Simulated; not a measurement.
# Simulated STM of Fe monolayer on Ir(100), started antiferromagnetic, part 3 of 3

Wanted: filled- and empty-state images of Fe monolayer on Ir(100), started antiferromagnetic.

Plane-wave DFT, PBE, built-in PAW (the session's first sound run).

So far, work function, upper face (eV): step 2 (relaxing the slab) 4.32.

## 3. Images and spectra (continued)

Level of this step: plane-wave DFT, PBE, built-in PAW; Tersoff-Hamann images.

States from -1.5 to 0 eV. The planar mean of the window's density by height over the top atom:

| height over the top atom (Å) | planar mean of the window's density (e/Å³) |
| --- | --- |
| 1.50 | 0.0161 |
| 1.75 | 0.00980 |
| 2.00 | 0.00581 |
| 2.25 | 0.00338 |
| 2.50 | 0.00194 |
| 2.75 | 0.00111 |
| 3.00 | 6.3e-4 |
| 3.25 | 3.5e-4 |
| 3.50 | 2.0e-4 |
| 3.75 | 1.1e-4 |
| 4.00 | 6.1e-5 |
| 4.25 | 3.4e-5 |
| 4.50 | 1.8e-5 |
| 4.75 | 1.0e-5 |
| 5.00 | 5.6e-6 |
| 5.25 | 3.0e-6 |
| 5.50 | 1.7e-6 |
| 5.75 | 9.1e-7 |
| 6.00 | 5.0e-7 |
| 6.25 | 2.7e-7 |
| 6.50 | 1.5e-7 |
| 6.75 | 8.1e-8 |
| 7.00 | 4.5e-8 |

Projected DOS per atom over height of the atomic layer and energy from the Fermi level. Layers: Ir2 Ir2 Ir2 Ir2 Fe2 from below.

Values in states/eV, 22 rows by 5 columns, each cell a mean:
```
0.16 0.20 0.22 0.22 0.22
0.16 0.22 0.20 0.23 0.17
0.20 0.26 0.21 0.31 0.21
0.19 0.25 0.23 0.26 0.23
0.26 0.27 0.25 0.26 0.31
0.40 0.33 0.34 0.38 0.41
0.58 0.66 0.64 0.70 0.72
1.33 1.47 1.53 1.46 3.13
1.31 1.25 1.04 1.05 2.56
1.41 1.08 0.97 0.77 1.25
1.64 1.06 0.90 0.84 1.69
1.94 1.06 1.05 0.84 0.78
1.57 0.76 1.09 0.93 0.89
1.57 0.99 1.14 1.17 1.44
1.66 0.83 1.05 1.15 1.69
1.89 0.83 0.91 1.47 2.70
1.31 1.04 1.04 1.05 2.03
1.48 1.44 1.66 1.21 1.49
1.53 1.41 1.93 1.25 1.40
1.01 1.12 1.36 1.23 1.11
0.83 0.98 1.10 1.38 0.66
1.02 1.18 0.96 1.45 0.59
```
Columns: height of the atomic layer (Å) from 8.5 to 16.0 (not evenly spaced); rows upwards: energy from the Fermi level (eV) from -4.97 to 3.92.

Site moment by atom:

| atom | site moment (μB) |
| --- | --- |
| Ir1 | 0.00 |
| Ir2 | 0.00 |
| Ir3 | 0.00 |
| Ir4 | 0.00 |
| Ir5 | -0.09 |
| Ir6 | 0.09 |
| Ir7 | 0.00 |
| Ir8 | 0.00 |
| Fe9 | 2.76 |
| Fe10 | -2.76 |

Spin density in the ca plane at fractional y = 0.000, with atoms of Ir and Fe within 0.2 Å of it.

Ten even steps from '0' (0.0 e/Å³) to '9' (5.1 e/Å³), each cell a mean:
```
00000000000000000000000265100000000000000000
00000000000000000000000010000000000000000000
00000000000000000000000000000000000000000000
00000000000000000000000000000000000000000000
00000000000000000000000000000000000000000000
00000000000000000000000000000000000000000000
00000000000000000000000000000000000000000000
00000000000000000000000000000000000000000000
00000000000000000000000122000000000000000000
00000000000000000000000398200000000000000000
```
Columns run along c (16.0 Å, from fractional 0.29 to 0.94 of the cell), rows up along a (3.8 Å). Atoms in or near the plane, at fractional coordinates: Ir at (0.35, 0.00), Ir at (0.42, 0.50), Ir at (0.50, 0.00), Ir at (0.58, 0.50), Fe at (0.65, 0.00).

Band density in the ca plane at fractional y = 0.000, with atoms of Ir and Fe within 0.2 Å of it.

Ten steps, logarithmic in the rise over the least value, from '0' (0.00 Å⁻³) to '9' (0.40 Å⁻³), each cell a mean:
```
35666642000145555310001698522100000000000000
23455421111124553211111455421100000000000000
12233112443112221123332222221100000000000000
11110124565320001245553111111000000000000000
00000136556520001355554100111000000000000000
00000135555420001245553101111000000000000000
11121113554211111134442111211000000000000000
23344311232113442112221233321100000000000000
34566531000135554210002577532100000000000000
46666752000245555310001699422100000000000000
```
Columns run along c (16.0 Å, from fractional 0.29 to 0.94 of the cell), rows up along a (3.8 Å). Atoms in or near the plane, at fractional coordinates: Ir at (0.35, 0.00), Ir at (0.42, 0.50), Ir at (0.50, 0.00), Ir at (0.58, 0.50), Fe at (0.65, 0.00).

Band density in the ca plane at fractional y = 0.000, with atoms of Ir and Fe within 0.2 Å of it.

Values in units of 1e-1 Å⁻³, 6 rows by 16 columns, each cell a mean:
```
1.4 3.0 0.9 0.1 0.8 1.8 0.3 0.1 2.4 3.0 0.2 0.0 0.0 0.0 0.0 0.0
0.3 0.8 0.3 1.1 0.3 0.5 0.3 0.8 0.3 0.4 0.1 0.0 0.0 0.0 0.0 0.0
0.1 0.1 1.1 2.2 0.7 0.1 0.8 1.6 0.4 0.1 0.1 0.0 0.0 0.0 0.0 0.0
0.1 0.2 0.8 2.0 0.5 0.1 0.6 1.5 0.3 0.2 0.1 0.0 0.0 0.0 0.0 0.0
0.6 1.5 0.3 0.6 0.4 0.9 0.2 0.4 0.5 0.7 0.1 0.0 0.0 0.0 0.0 0.0
1.8 3.4 1.3 0.0 0.9 1.9 0.4 0.0 3.5 4.4 0.2 0.0 0.0 0.0 0.0 0.0
```
Columns run along c (16.0 Å, from fractional 0.29 to 0.94 of the cell), rows up along a (3.8 Å). Atoms in or near the plane, at fractional coordinates: Ir at (0.35, 0.00), Ir at (0.42, 0.50), Ir at (0.50, 0.00), Ir at (0.58, 0.50), Fe at (0.65, 0.00).

By hand: a state at energy E under a flat barrier decays with κ = 0.512 √(barrier in eV) Å⁻¹. For the window at +0.2 V the mean barrier is 4.36 − (+0.10) = 4.26 eV, so κ = 1.06 Å⁻¹ for states at the zone centre; the fit gives 1.05 Å⁻¹. The two agree.

Over the biases and setpoints the corrugation runs from 0.0090 to 0.097 Å.

## 4. The same run with other settings

A run with a changed input: it repeats the earlier run that gave the images with kpoints.mp_grid.grid from [16, 16, 1] to [4, 4, 1]; its output block differs too.

File input.yaml:

```yaml
crystal:
  lattice:
    - [3.84, 0.0, 0.0]
    - [0.0, 3.84, 0.0]
    - [0.0, 0.0, 24.6064680851]
  atoms:
    - { symbol: Ir, position: [0.0, 0.0, 0.3454376293] }
    - { symbol: Ir, position: [0.5, 0.5, 0.3454376293] }
    - { symbol: Ir, position: [0.0, 0.5, 0.4234658938] }
    - { symbol: Ir, position: [0.5, 0.0, 0.4234658938] }
    - { symbol: Ir, position: [0.0, 0.0, 0.5019715223] }
    - { symbol: Ir, position: [0.5, 0.5, 0.5019715217] }
    - { symbol: Ir, position: [0.0, 0.5, 0.5836348124] }
    - { symbol: Ir, position: [0.5, 0.0, 0.5836348124] }
    - { symbol: Fe, position: [0.0, 0.0, 0.651042526], spin: 3.0 }
    - { symbol: Fe, position: [0.5, 0.5, 0.651042528], spin: -3.0 }
magnetization:
  spin_polarized: true
kpoints:
  mp_grid: { grid: [4, 4, 1] }
hamiltonian:
  xc: pbe
scf:
  occupations: { method: fermi_dirac, width: 0.05 }
  convergence: { dr2_threshold: 1.0e-09 }
  n_extra_bands: 22
efield:
  axis: 3
  dipole_correction: true
  ramp_position: 0.97
  ramp_width: 0.06
output:
  band_densities: [{ e_range: [-0.7, 0] }, { e_range: [0, 0.7] }]
  write_potential: true
  write_density: true
  volumetric_format: npy
```

Launch:

```
> dft run input.yaml --threads 4 --pin off --max-ram 6144MiB --backend cpu --events-out ev --progress --plain --runs-dir out
```

Numbers of over 12 decimals in the logs are rounded to 6 here.

Output:

```text
[...]
Crystal: 10 atoms, lattice volume = 362.837 Å³
Basis set: ecut = 420 eV, 7123 PW (Γ)
Bands: 106, of which v1, the nominal top of the filled ones, is band 84 counted from 1 (83 counted from 0)
Symmetry: 8 space group operations
k-points: 6 of 16
[...]
Starting moments: Σ|m| = 6 μB on 2 of 10 sites
[...]
SCF iter   1: F=—  HF=-104439.806170 eV  |F-HF|=—  |Δ(HF+E_count)|=         —  Δρ=2.27e-2 (↑2.27e-2 ↓2.27e-2)  dr2=1.06e1  dr2_m=6.83e-1  M=0.001 μB ∫|m|=6.952 μB  β_m=0.30  ethr=3.10e-3  p=0.000 e·Å  D=6.87e-7 V/Å  ΔV_dip=-0.00 eV  dr2_dipole=6.20e-1  V_vac-E_F(+/−)=6.58/6.58 eV  ⟨swp⟩=7.8  Hψ=5593  notcnv=0  defer=20
[...]
SCF iter  16: F=-104438.547308 eV  HF=-104438.547308 eV  |F-HF|=1.31e-10  |Δ(HF+E_count)|=  5.82e-11  Δρ=1.16e-7 (↑1.16e-7 ↓5.91e-8)  dr2=7.93e-11  dr2_m=1.56e-11  M=0.000 μB ∫|m|=6.592 μB  ethr=1.00e-12  p=0.101 e·Å  D=5.02e-2 V/Å  ΔV_dip=-1.24 eV  dr2_dipole=9.16e-12  V_vac-E_F(+/−)=4.27/5.51 eV  ⟨swp⟩=12.8  Hψ=4970  notcnv=0
SCF 1 converged in 16 iterations: F = -104438.547308 eV  dr2 = 7.93e-11
[...]
SCF converged after 16 iterations
Magnetization: 0.0000 μB (84.0000 up, 84.0000 down)
Absolute magnetization: 6.6031 μB (∫|ρ↑−ρ↓|, with the PAW one-centre terms)
[...]
Per-site moments (μB) at R_I (Å): [(0.056211, 1.120057), (-0.056212, 1.120057), (3.4543363473227633e-9, 1.120057), (3.4543363905877107e-9, 1.120057), (-0.092637, 1.120057), (0.092637, 1.120057), (-3.642312178088826e-7, 1.046610), (-3.6423121781740013e-7, 1.046610), (2.801169, 1.046610), (-2.801168, 1.046610)]
Free energy (F): -104438.547308 eV
[...]
Internal energy: -104438.468132 eV  (E = F + TS)
E sigma→0 (E₀):  -104438.507720 eV
Entropy (-TS):   -0.079177 eV (-7.918 meV/atom)
Fermi energy:    6.246191 eV
Dipole field:    D = 0.050227 V/Å  (p = 0.100713 e·Å, saw-weighted, corrected)
Work function:   Φ+ = 4.2698 eV   Φ− = 5.5057 eV
[...]
--- Band table (eV; the first three rows and the last of 12) ---
  k-point 0 ↑: bands = [... 80 lower, 6.4925, 6.6723, 6.7298, 6.7527, 6.7527, 6.9076, 7.0820, 7.1104, ... 18 higher]
  k-point 1 ↑: bands = [... 80 lower, 5.6559, 5.9337, 6.1870, 6.2628, 6.4175, 6.4357, 6.4991, 6.5629, ... 18 higher]
  k-point 2 ↑: bands = [... 80 lower, 4.8266, 4.9749, 5.2350, 5.4004, 5.4672, 5.7696, 6.0148, 6.4337, ... 18 higher]
  k-point 5 ↓: bands = [... 80 lower, 5.9093, 6.2430, 6.2430, 6.4571, 6.5334, 6.5334, 6.5547, 6.7511, ... 18 higher]
--- Band densities, each state counted as filled ---
  window                                       electrons  max residual (eV)  cut levels
  e_range: [-0.7, 0]                 3.812500 + 3.812500             2.4e-6           0
  e_range: [0, 0.7]                  5.500000 + 5.500000             2.8e-4           0
```

Wall time 20 s (4 threads of Arm Neoverse V2, shared host); peak memory 1.3 GiB.

| quantity | this run | earlier run | difference |
| --- | --- | --- | --- |
| work function, upper face (eV) | 4.270 | 4.365 | -0.095 |
| work function, lower face (eV) | 5.506 | 5.519 | -0.014 |
| dipole along the normal (e·Å) | 0.1007 | 0.09407 | 0.0066 |
| decay constant at -0.7 V (Å⁻¹) | 1.202 | 1.171 | 0.031 |
| corrugation at -0.7 V, setpoint from 3 Å (Å) | 0.06678 | 0.06179 | 0.0050 |
| corrugation at -0.7 V, setpoint from 3 Å, polarised tip (Å) | 0.2126 | 0.2047 | 0.0079 |
| decay constant at +0.7 V (Å⁻¹) | 0.9929 | 1.006 | -0.013 |
| corrugation at +0.7 V, setpoint from 3 Å (Å) | 0.07210 | 0.06840 | 0.0037 |

What moves beyond 0.01 in its unit (for the dipole 0.5 % and 5e-5 e·Å, for corrugations under 0.1 Å a tenth of their size): dipole along the normal (+0.00664 e·Å), work function, upper face (-0.095 eV), decay constant at -0.7 V (+0.031 Å⁻¹), work function, lower face (-0.0135 eV) and decay constant at +0.7 V (-0.0128 Å⁻¹).

The change shows in the results, which are not taken further.

## 5. The same run with other settings

Another changed input: it repeats the earlier run that gave the images with efield.amplitude to 0.1 and efield.dipole_correction from true to false; its output block differs too.

input.yaml: that of step 4 with these lines changed.

```diff
@@ -19,3 +19,3 @@
 kpoints:
-  mp_grid: { grid: [4, 4, 1] }
+  mp_grid: { grid: [16, 16, 1] }
 hamiltonian:
@@ -28,5 +28,6 @@
   axis: 3
-  dipole_correction: true
+  dipole_correction: false
   ramp_position: 0.97
   ramp_width: 0.06
+  amplitude: 0.1
 output:
```

Output:

```text
[...]
Crystal: 10 atoms, lattice volume = 362.837 Å³
Basis set: ecut = 420 eV, 7123 PW (Γ)
Bands: 106, of which v1, the nominal top of the filled ones, is band 84 counted from 1 (83 counted from 0)
Symmetry: 8 space group operations
k-points: 45 of 256
[...]
Starting moments: Σ|m| = 6 μB on 2 of 10 sites
[...]
SCF iter   1: F=—  HF=-104440.735084 eV  |F-HF|=—  |Δ(HF+E_count)|=         —  Δρ=2.77e-2 (↑2.77e-2 ↓2.77e-2)  dr2=4.66e1  dr2_m=1.12e0  M=0.000 μB ∫|m|=7.185 μB  β_m=0.30  ethr=3.10e-3  p=0.000 e·Å  V_vac-E_F(+/−)=7.76/5.52 eV  ⟨swp⟩=7.8  Hψ=41885  notcnv=0  defer=160
[...]
SCF iter  15: F=-104438.655914 eV  HF=-104438.655914 eV  |F-HF|=1.60e-10  |Δ(HF+E_count)|=  2.47e-10  Δρ=2.31e-7 (↑2.31e-7 ↓2.06e-7)  dr2=6.55e-10  dr2_m=1.31e-10  M=-0.000 μB ∫|m|=6.402 μB  ethr=1.00e-12  p=0.330 e·Å  V_vac-E_F(+/−)=5.80/3.91 eV  ⟨swp⟩=12.4  Hψ=41120  notcnv=0
SCF 1 converged in 15 iterations: F = -104438.655914 eV  dr2 = 6.55e-10
[...]
SCF converged after 15 iterations
Magnetization: -0.0000 μB (84.0000 up, 84.0000 down)
Absolute magnetization: 6.4147 μB (∫|ρ↑−ρ↓|, with the PAW one-centre terms)
[...]
Per-site moments (μB) at R_I (Å): [(-0.00223111, 1.120057), (0.00223077, 1.120057), (1.9916884987925467e-7, 1.120057), (1.99168849968668e-7, 1.120057), (-0.088452, 1.120057), (0.088452, 1.120057), (-6.067435841637727e-7, 1.046610), (-6.067435843092687e-7, 1.046610), (2.762479, 1.046610), (-2.762479, 1.046610)]
Free energy (F): -104438.655914 eV
[...]
Internal energy: -104438.568342 eV  (E = F + TS)
E sigma→0 (E₀):  -104438.612128 eV
Entropy (-TS):   -0.087572 eV (-8.757 meV/atom)
Fermi energy:    6.174262 eV
Dipole field:    D = 0.164507 V/Å  (p = 0.329864 e·Å, saw-weighted)
Work function:   not extracted (applied field tilts the vacuum); planar V_es + V_field profile in the machine report
[...]
--- Band table (eV; the first three rows and the last of 90) ---
  k-point 0 ↑: bands = [... 80 lower, 6.5040, 6.6842, 6.7368, 6.7596, 6.7596, 6.9256, 7.0755, 7.1161, ... 18 higher]
  k-point 1 ↑: bands = [... 80 lower, 6.3681, 6.5117, 6.6776, 6.7284, 6.8467, 6.9194, 7.0044, 7.1270, ... 18 higher]
  k-point 2 ↑: bands = [... 80 lower, 6.3500, 6.4109, 6.5223, 6.6203, 6.6669, 6.7312, 6.9698, 7.0542, ... 18 higher]
  k-point 44 ↓: bands = [... 80 lower, 5.9305, 6.2609, 6.2609, 6.4676, 6.5353, 6.5353, 6.5721, 6.7605, ... 18 higher]
--- Band densities, each state counted as filled ---
  window                                       electrons  max residual (eV)  cut levels
  e_range: [-0.7, 0]                 4.265625 + 4.265625             3.0e-6           0
  e_range: [0, 0.7]                  4.632812 + 4.632812             4.9e-4           0
```

Wall time 2.7 min (4 threads); peak memory 3.5 GiB; 11 min of CPU time.

| quantity | this run | earlier run | difference |
| --- | --- | --- | --- |
| dipole along the normal (e·Å) | 0.3299 | 0.09407 | 0.24 |
| decay constant at -0.7 V (Å⁻¹) | 1.258 | 1.171 | 0.087 |
| corrugation at -0.7 V, setpoint from 3 Å (Å) | 0.06013 | 0.06179 | -0.0017 |
| corrugation at -0.7 V, setpoint from 3 Å, polarised tip (Å) | 0.2005 | 0.2047 | -0.0042 |
| decay constant at +0.7 V (Å⁻¹) | 1.105 | 1.006 | 0.100 |
| corrugation at +0.7 V, setpoint from 3 Å (Å) | 0.06606 | 0.06840 | -0.0023 |

The applied field differs between the two, so the dipoles differ in any case.

With the dipole correction off, the periodic images add a field of their own to the typed one.

Besides the dipole, what moves beyond 0.01 in its unit (for the dipole 0.5 % and 5e-5 e·Å, for corrugations under 0.1 Å a tenth of their size): decay constant at +0.7 V (+0.0998 Å⁻¹) and decay constant at -0.7 V (+0.0875 Å⁻¹).

These numbers are not those of the isolated slab.

## 6. What came out

| Quantity | Value |
| --- | --- |
| work function | 4.36 eV |
| filled states, sample bias -0.2 V, setpoint the mean density at 3 Å | corrugation 0.085 Å, highest over Fe |
| filled states, sample bias -0.2 V, setpoint the mean density at 4.5 Å | corrugation 0.021 Å, highest over Fe |
| filled states, sample bias -0.7 V, setpoint the mean density at 3 Å | corrugation 0.062 Å, highest over Fe |
| filled states, sample bias -0.7 V, setpoint the mean density at 4.5 Å | corrugation 0.017 Å, highest over Fe |
| filled states, sample bias -1.5 V, setpoint the mean density at 3 Å | corrugation 0.030 Å, highest over Fe |
| filled states, sample bias -1.5 V, setpoint the mean density at 4.5 Å | corrugation 0.0090 Å, too flat to name a site |
| empty states, sample bias +0.2 V, setpoint the mean density at 3 Å | corrugation 0.058 Å, highest over Fe |
| empty states, sample bias +0.2 V, setpoint the mean density at 4.5 Å | corrugation 0.011 Å, highest over Fe |
| empty states, sample bias +0.7 V, setpoint the mean density at 3 Å | corrugation 0.068 Å, highest over Fe |
| empty states, sample bias +0.7 V, setpoint the mean density at 4.5 Å | corrugation 0.012 Å, highest over Fe |
| empty states, sample bias +1.5 V, setpoint the mean density at 3 Å | corrugation 0.097 Å, highest over Fe |
| empty states, sample bias +1.5 V, setpoint the mean density at 4.5 Å | corrugation 0.016 Å, highest over Fe |

**Reading.** The bright spots lie over Fe in the filled states and over Fe in the empty states, with corrugations from 0.0090 to 0.097 Å. Between 3 and 5 Å the density falls as exp(−2κz) with κ from 0.98 to 1.18 Å⁻¹, so the current drops by a factor of 7.1 to 11 per ångström. A spin-polarised tip changes the corrugation; over all biases run the largest change is from 0.030 to 0.18 Å. Atoms of opposite moment, alike to a plain tip, then look different. The Tersoff-Hamann model takes an s-wave tip and leaves out forces between tip and sample. The in-plane cell was held at the value typed in, not relaxed. The magnetic order is the one reached from the typed start; other orders were not compared. Spin-orbit coupling is left out, which matters for the bands of elements this heavy.

[Logs are printed without paths, hosts, clocks, repeated set-up lines and the standing remarks that a program may print on its own settings, such as how far it seeks lower states.]

[Hosts, paths, dates, database ids (printed as entryN), source tags and the programs' standing remarks are cut or masked in the printed files.]
